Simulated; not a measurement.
# Calculated records

### 3-layer 1T-ZnBr2 (AA) in a perpendicular field

The cell holds 9 atoms: 6 Br and 3 Zn. Cell: a = 3.663 Å, b = 3.663 Å, c = 33.019 Å, α = 90.0°, β = 90.0°, γ = 120.0°. Regions: layer 1: 1T-ZnBr2, 3 atoms (2 Br and 1 Zn); layer 2: 1T-ZnBr2, 3 atoms (2 Br and 1 Zn); layer 3: 1T-ZnBr2, 3 atoms (2 Br and 1 Zn). Vacuum lies along c.

```xyz
9
Lattice="3.6629 0.0000 0.0000 -1.8315 3.1722 0.0000 0.0000 0.0000 33.0194" Properties=species:S:1:pos:R:3
Br    1.8315    1.0574    9.0000
Zn    0.0000    0.0000   10.4558
Br    0.0000    2.1148   11.9141
Br    1.8315    1.0574   15.0520
Zn    0.0000    0.0000   16.5097
Br    0.0000    2.1148   17.9674
Br    1.8315    1.0574   21.1053
Zn    0.0000    0.0000   22.5636
Br    0.0000    2.1148   24.0194
```

```yaml
method: plane-wave DFT, LDA, built-in PAW (and 4 further levels or steps)
program: unnamed code
settings_of_one_run: cutoff 420 eV, 18×18×1 k-mesh, smearing width 0.02585 eV, 3 layers, stack 3-layer 1T-ZnBr2 (AA), PAW set soft 2
cost: 13 runs, 12 min in all on 4 threads of Intel Xeon Platinum 8259CL at 2.50GHz (Skylake/Cascade Lake), shared host (the runs of this entry)
notes: The program’s warnings: xc potential rough in thin density. Semilocal functionals give gaps that are too small, and excitons are not included. The field series itself is without spin-orbit coupling.
gap_without_field: 3.28 eV
ionisation_energy_upper_face: 7.00 eV
electron_affinity_upper_face: 3.72 eV
equivalent_conductor_thickness_atoms_held: 13.8 Å
equivalent_conductor_thickness_atoms_relaxed: 14.6 Å
```

The induced dipole equals that of a perfect conductor 13.77 Å thick, while the outer atoms lie 15.02 Å apart; an out-of-plane ε follows only once a thickness t is chosen, by 1 − 1/ε = 13.77 Å / t. The gap goes from 3.28 eV to 2.51 eV at 0.3 V/Å. In a field the lowest empty level of a wide-gap layer can be a state in the vacuum, whose place depends on the cell.

[Logs are printed without paths, hosts, clocks, repeated set-up lines and the standing remarks that a program may print on its own settings, such as how far it seeks lower states.]

[Hosts, paths, dates, database ids (printed as entryN), source tags and the programs' standing remarks are cut or masked in the printed files.]

[Maps of the electrostatic potential energy from the program leave out the sawtooth potential of an applied field or a dipole correction, so their vacuum need not be flat; planar profiles and work functions include it.]
